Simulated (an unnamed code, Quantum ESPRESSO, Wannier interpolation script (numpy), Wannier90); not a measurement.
# Turning the moments of free-standing triangular W monolayer, spacing 3.069 A

Aim: see how the Hall vector of free-standing triangular W monolayer, spacing 3.069 A follows the direction of the moments.

Method: PBE, plane waves, spinors with spin–orbit coupling; Wannier interpolation on the unnamed code's states.

Most raw output is cut from this account.

### Step 1. The starting structure

The cell holds 1 atom: 1 W. Its edges and angles: a = 3.069 Å, b = 3.069 Å, c = 14.000 Å, α = 90.0°, β = 90.0°, γ = 120.0°. model lattice. Vacuum lies along c.

 

### Step 2. Self-consistent run, the unnamed code

Anomalous and spin Hall currents need spin–orbit coupling here, so the states are spinors from the start. The run fixes the density and the energy scale for the windows of the Wannier step. With the coupling on, the direction of the moments lowers the symmetry and decides which components may be finite. A path through the zone is solved too, as a test for the model.

Starting order: parallel moments, majority spin along (0.00, 0.00, 1.00).

input.yaml

```yaml
crystal:
  lattice:
    - [3.069, 0.0, 0.0]
    - [-1.5345, 2.657832, 0.0]
    - [0.0, 0.0, 14.0]
  atoms:
    - { symbol: W, position: [0.0, 0.0, 0.5], spin: 1.0, spin_axis: [0.0, 0.0, 1.0] }
kpoints:
  mp_grid: { grid: [8, 8, 1] }
  band_path:
    path:
      - [0.0, 0.0, 0.0]
      - [0.4999999975, 3.4e-09, 0.0]
      - [0.3333333317, 0.3333333384, 0.0]
      - [0.0, 0.0, 0.0]
    npoints: 15
scf:
  occupations: { method: fermi_dirac, width: 0.05 }
  n_extra_bands: 14
  max_iter: 120
hamiltonian:
  xc: pbe
  pseudopotentials: { kind: nc_fr }
magnetization:
  noncollinear: true
  spin_orbit: true
basis:
  ecutwfc: 810.0
output:
  write_bands: true
  eigenvalues: true
checkpoint:
  write: ck
```

Run with:

```
> dft run input.yaml --threads 2 --pin off --max-ram 6144MiB --backend cpu --events-out ev --progress --plain --runs-dir out
```

The job ended after 43 s (2 threads of Arm Neoverse V2, shared host; peak memory 0.69 GiB; 85 s of CPU time).

This step gave:

```
Fermi energy  : -1.081 eV
magnetization : 1.025 μB
```

The run ends ferromagnetic, in the typed pattern.

The cutoff lies under the one recommended for these potentials, to save time; total energies need not be converged at it.

### Step 3. Wannier functions

Hall sums need up to millions of k-points, far too many to solve directly. Wannier functions carry the Hamiltonian from a coarse mesh to any point. States in the frozen window are kept exactly on the mesh, and the wide outer window gives the s and p orbitals states to project on.

Trial orbitals: W 6s, W 6p and W 5d (18 spinor functions). The windows are counted from the Fermi energy of the run before: outer to 38.0 eV above it, frozen to 3.0 eV.

input.yaml, the sections that differ from step 2:

```yaml
kpoints:
  mp_grid: { grid: [8, 8, 1] }
checkpoint:
  read: ck
  post_process_only: true
output:
  wannier:
    kmesh: [5, 5, 1]
    projections:
      - { species: W, l: s, shell: 6 }
      - { species: W, l: p, shell: 6 }
      - { species: W, l: d, shell: 5 }
    seedname: w
    disentanglement: { window: [-6.8, 36.92], frozen_window: [-6.8, 1.92] }
# crystal, scf, hamiltonian, magnetization, basis: as in step 2
```

Run time: 3.4 min. Hardware: 2 threads; peak memory 1.7 GiB; 6.7 min of CPU time.

The run wrote the overlaps, projections and energies for the next step.

### Step 4. Interpolation on dense meshes

The Berry curvature peaks sharply where spin–orbit coupling splits states near the Fermi energy, so the sum is repeated on finer meshes, and a temperature smooths the occupation step.

A script picks the subspace from the projections, lowers the spread by a short descent, and takes spin and orbital operators from the orthonormalised projections. Pairs of states closer than 0.02 eV are damped in the spin and orbital sums (the key broadening serves the optics alone). Meshes are rounded to multiples of the Wannier mesh, and the results are averaged over the point group, which imposes its zeros and equalities. The tops of the windows are set anew from the energies on the Wannier mesh. The cell holds 14.0 Å along the normal, vacuum included. Logs give S/cm of that cell; tables and results give the sheet's conductance, and components with a current or field along the normal have no meaning. The axis is that of the majority spin, which the programs print as a positive magnetization.

berry.in

```
seed = w
model = projections
fermi_energy = -1.08143
temperature = 300
threads = 2
electrons = 6
moments = -0.000 -0.000 0.534
meshes = 60 60 1  130 130 1  195 195 1
reduce_mesh = true
outer_window = -6.8 36.87
frozen_window = -6.8 1.92
subspace_iterations = 15
spread_steps = 150
start = atomic
broadening = 0.05
plane = -0.5 -0.5 -0.0  1 0 0  0 1 0
plane_points = 61
node_window = 0.2
node_mesh = 14
tight_binding_limit = true
bands_file = bands.tsv
path = 0 0 0  0.5 3.4e-09 0  0.33333333 0.33333334 0  0 0 0
check_window = 1.5
```

Run with:

```
> python berry.py berry.in
```

Wall time 8.2 s (2 threads); peak memory 0.37 GiB.

Counting electrons on the dense mesh moves the Fermi energy by -38 meV from the typed one; the mesh and smearing of the self-consistent run and the miss of the model all enter. All sums of the script use the moved value.

The model follows the run's bands within 1.5 eV of the Fermi energy to 24 meV r.m.s. and 124 meV at worst, inside the 50 and 400 meV that were set as limits.

On the meshes from coarse to fine the Hall conductance at 300 K reads -2.250, -2.312 and -2.323 e²/h. The last step changes it by under 1 %, so at the Fermi energy the sum has settled for this model.

On the meshes from coarse to fine the spin Hall component z:xy at 300 K reads -0.273, -0.288 and -0.288 (hbar/e) e²/h. The last step changes it by under 1 %, so at the Fermi energy the sum has settled for this model.

T = 300 K, mesh [195, 195, 1]. The anomalous Hall conductivity, xy by shift of the Fermi energy, zero at the neutral filling:

shift of the Fermi energy (eV), anomalous Hall conductivity, xy (e²/h) and a bar from the least value:
```
    -1.50       0.60 ###############
    -1.35      -0.19 ############
    -1.20      -1.38 ######
    -1.05       2.09 #######################
    -0.95       2.61 #########################
    -0.80       2.62 #########################
    -0.65       3.64 ##############################
    -0.50       2.38 ########################
    -0.35       0.84 #################
    -0.20       0.13 #############
    -0.05      -1.66 ####
     0.00      -2.32 #
     0.05      -2.58 
     0.20      -0.34 ###########
     0.35       1.07 ##################
     0.50      -0.50 ##########
     0.65      -0.63 #########
     0.80       0.21 #############
     0.95       0.59 ###############
     1.05       0.81 ################
     1.20       1.06 ##################
     1.35       0.24 ##############
     1.50      -0.26 ###########
```

T = 300 K, mesh [195, 195, 1]. Spin Hall conductivity, z:xy against shift of the Fermi energy, zero at the neutral filling:

shift of the Fermi energy (eV), spin Hall conductivity, z:xy ((hbar/e) e²/h) and a bar from the least value:
```
    -1.50      -0.28 ############
    -1.40      -0.59 ########
    -1.30      -0.66 ########
    -1.20      -0.46 ##########
    -1.10       1.14 ##############################
    -1.00       0.83 ##########################
    -0.90       0.12 #################
    -0.80       0.33 ####################
    -0.65      -0.53 #########
    -0.55      -0.88 #####
    -0.45      -1.15 ##
    -0.35      -1.23 #
    -0.25      -1.28 
    -0.15      -1.13 ##
    -0.05      -0.66 ########
     0.00      -0.29 ############
     0.05       0.04 ################
     0.15       0.34 ####################
     0.25       0.05 ################
     0.35      -0.25 #############
     0.45      -0.36 ###########
     0.55      -0.48 ##########
     0.65      -0.41 ###########
     0.80      -0.17 ##############
     0.90       0.01 ################
     1.00       0.24 ###################
     1.10       0.44 #####################
     1.20       0.54 #######################
     1.30       0.45 #####################
     1.40       0.17 ##################
     1.50      -0.10 ###############
```

### Step 5. Self-consistent run, the unnamed code

The moments are set along another axis, and the chain is run anew.

Starting order: parallel moments, majority spin along (1.00, 0.00, 0.00).

input.yaml, the sections that differ from step 3:

```yaml
crystal:
  lattice:
    - [3.069, 0.0, 0.0]
    - [-1.5345, 2.657832, 0.0]
    - [0.0, 0.0, 14.0]
  atoms:
    - { symbol: W, position: [0.0, 0.0, 0.5], spin: 1.0, spin_axis: [1.0, 0.0, 0.0] }
kpoints:
  mp_grid: { grid: [8, 8, 1] }
  band_path:
    path:
      - [0.0, 0.0, 0.0]
      - [0.4999999975, 3.4e-09, 0.0]
      - [0.3333333317, 0.3333333384, 0.0]
      - [0.0, 0.0, 0.0]
    npoints: 15
output:
  write_bands: true
  eigenvalues: true
checkpoint:
  write: ck
# scf, hamiltonian, magnetization, basis: as in step 3
```

Run with:

```
> dft run input.yaml --threads 2 --pin off --max-ram 6144MiB --backend cpu --events-out ev --progress --plain --runs-dir out
```

Elapsed: 63 s, on 2 threads; peak memory 0.76 GiB; 2.1 min of CPU time.

Read from the output:

```yaml
fermi_energy: -1.085 eV
magnetization: 1.060 μB
```

The run ends ferromagnetic, in the typed pattern.

### Step 6. Wannier functions

The Wannier step is made anew for this run.

Trial orbitals: W 6s, W 6p and W 5d (18 spinor functions). The windows are counted from the Fermi energy of the run before: outer to 38.0 eV above it, frozen to 3.0 eV.

input.yaml, the sections that differ from step 5:

```yaml
kpoints:
  mp_grid: { grid: [8, 8, 1] }
checkpoint:
  read: ck
  post_process_only: true
output:
  wannier:
    kmesh: [5, 5, 1]
    projections:
      - { species: W, l: s, shell: 6 }
      - { species: W, l: p, shell: 6 }
      - { species: W, l: d, shell: 5 }
    seedname: w
    disentanglement: { window: [-6.79, 36.92], frozen_window: [-6.79, 1.92] }
# crystal, scf, hamiltonian, magnetization, basis: as in step 5
```

Elapsed: 5.2 min, on 2 threads; peak memory 1.8 GiB; 10 min of CPU time.

The run wrote the overlaps, projections and energies for the next step.

### Step 7. Berry-phase sums

The script again builds its own model from the overlaps and sums it.

berry.in

```
seed = w
model = projections
fermi_energy = -1.08475
temperature = 300
threads = 2
electrons = 6
moments = 0.563 -0.000 -0.000
meshes = 60 60 1  130 130 1  195 195 1
reduce_mesh = true
outer_window = -6.79 36.58
frozen_window = -6.79 1.92
subspace_iterations = 15
spread_steps = 150
start = atomic
l_leaves_out = 2  # p shells of the metals
broadening = 0.05
plane = -0.5 -0.5 -0.0  1 0 0  0 1 0
plane_points = 61
node_window = 0.2
node_mesh = 14
tight_binding_limit = true
bands_file = bands.tsv
path = 0 0 0  0.5 3.4e-09 0  0.33333333 0.33333334 0  0 0 0
check_window = 1.5
```

Run with:

```
> python berry.py berry.in
```

Wall time 11 s (2 threads); peak memory 0.37 GiB; 16 s of CPU time.

Counting electrons on the dense mesh moves the Fermi energy by -48 meV from the typed one; the mesh and smearing of the self-consistent run and the miss of the model all enter. All sums of the script use the moved value.

The model follows the run's bands within 1.5 eV of the Fermi energy to 22 meV r.m.s. and 126 meV at worst, inside the 50 and 400 meV that were set as limits.

The magnetic point group allows no Hall current in the plane, so the Hall and Nernst sums vanish at every filling.

### Step 8. Trends

```tsv
run	Hall conductance, xy (e²/h)	miss along the path near the Fermi energy, r.m.s. (eV)	core-minutes
spin along (0.00, 0.00, 1.00)	-2.32	0.0240	8.5
spin along (1.00, 0.00, 0.00)	0	0.0218	13
```

### Step 9. Summary of results

```yaml
hall_conductance_xy_spin_along_0p00_0p00_1p00: -2.32 e²/h
hall_conductance_xy_spin_along_1p00_0p00_0p00: 0 e²/h
```

**Reading.** The sheet's Hall conductance is -2.32 e²/h with the spin along the normal and 0 e²/h with it in the plane, where the symmetry of this direction forbids it at every filling. The key l_leaves_out is set in some of the runs alone, so the orbital Hall values in their logs rest on different operators. The free energy is lowest for spin along (1.00, 0.00, 0.00), by 3.7 meV a cell; on these meshes that difference is a rough guide at best. Only the intrinsic part is computed; wherever there are carriers, scattering adds side-jump and skew parts of either sign. The typed magnetic state was kept; it was not shown to be the lowest, and a real sample may order otherwise. The atoms were not relaxed.

[Logs and program files are shortened in this print: banners, set-up blocks, solver, clock and traceback lines can be left out without a mark of their own.]

[Logs are printed without paths, hosts, clocks, repeated set-up lines and the standing remarks that a program may print on its own settings, such as how far it seeks lower states.]

[Hosts, paths, dates, database ids (printed as entryN), source tags and the programs' standing remarks are cut or masked in the printed files.]

[Where a cell is said to come from a database of computed structures, the database is the Materials Project.]

[Lattice constants of own cells that a recipe calls measured were typed without a cited source.]

[This study's Quantum ESPRESSO runs used version 7.5.]
